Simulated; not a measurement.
Entries from a set of simulations; values are calculated unless marked as measured.

### A ladder of settings on liquid Al at 1500 K (239 atoms)

The cell holds 239 atoms: 239 Al. Cell: a = 16.808 Å, b = 16.808 Å, c = 16.808 Å, α = 90.0°, β = 90.0°, γ = 90.0°. 239 atoms (239 Al) placed at random at 2.39 g/cm^3, melted at 1500 K for 10 ps at fixed volume with the Finnis-Sinclair Al potential (Mendelev, file Al_mm.eam.fs of the LAMMPS distribution). Snapshot at the end of a hold of 10 ps at 1500 K and zero pressure.

* method: Kohn-Sham DFT, PBE, PAW (set soft_2), plane waves (and 5 further levels or steps)
* program: unnamed code
* settings of one run: cutoff 420 eV, 1×1×1 k-mesh, cold occupations, smearing width 0.15 eV, threads 4, repeats 1×1×1
* cost: 10 runs, 36 min in all on 4 threads of Arm Neoverse V2, shared host (the runs of this entry)
* notes: One k-point samples the zone, so gaps and level spacings can miss the band edges. Among the changes of functional, dispersion, potentials or spin set against this reference that can be judged, functional BLYP moves the forces most, by 97 meV/Å r.m.s. (9.9 %). Left aside here: spin polarised (0.004 meV/Å) and dispersion D4 (36 meV/Å). 18 levels are partly filled, by over 2 % (at Γ alone), as in a metal. The pressure of 1.8 GPa is that of one thermal frame, in which the classical model’s bond lengths enter as well as the volume, without the kinetic term. The electron count is odd and the run has no spin polarisation, so levels at the top are partly filled by construction. The Brillouin zone is sampled at Γ only, in a cell whose shortest periodic width is 17 Å, which is coarse for a cell with partly filled levels.
* free energy per atom: -537.0972 eV/atom
* pressure: 1.85 GPa
* r.m.s. force component: 0.9834 eV/Å
* wall time of the 10 DFT runs: 36 min

No finished run tests a higher cutoff or a denser k-mesh on its own, so convergence there is open, and in a cell without a clear gap sampling can be the largest error. Of the numerical variants, support functions high (0.022 %) and support functions medium (0.033 %) stay within 1 % of the reference; cutoff 300 eV (1.3 %) and cutoff 200 eV (11 %) lie over 1 %. Dispersion D4 (3.6 %) is in doubt, since the dispersion model switches parameters near this geometry. Basis.ecutrho_ratio = 8 had no effect here: forces stay within 0.002 meV/Å and the energy within 0.002 meV/atom.

[Hosts, paths, dates, database ids (printed as entryN), source tags and the programs' standing remarks are cut or masked in the printed files.]
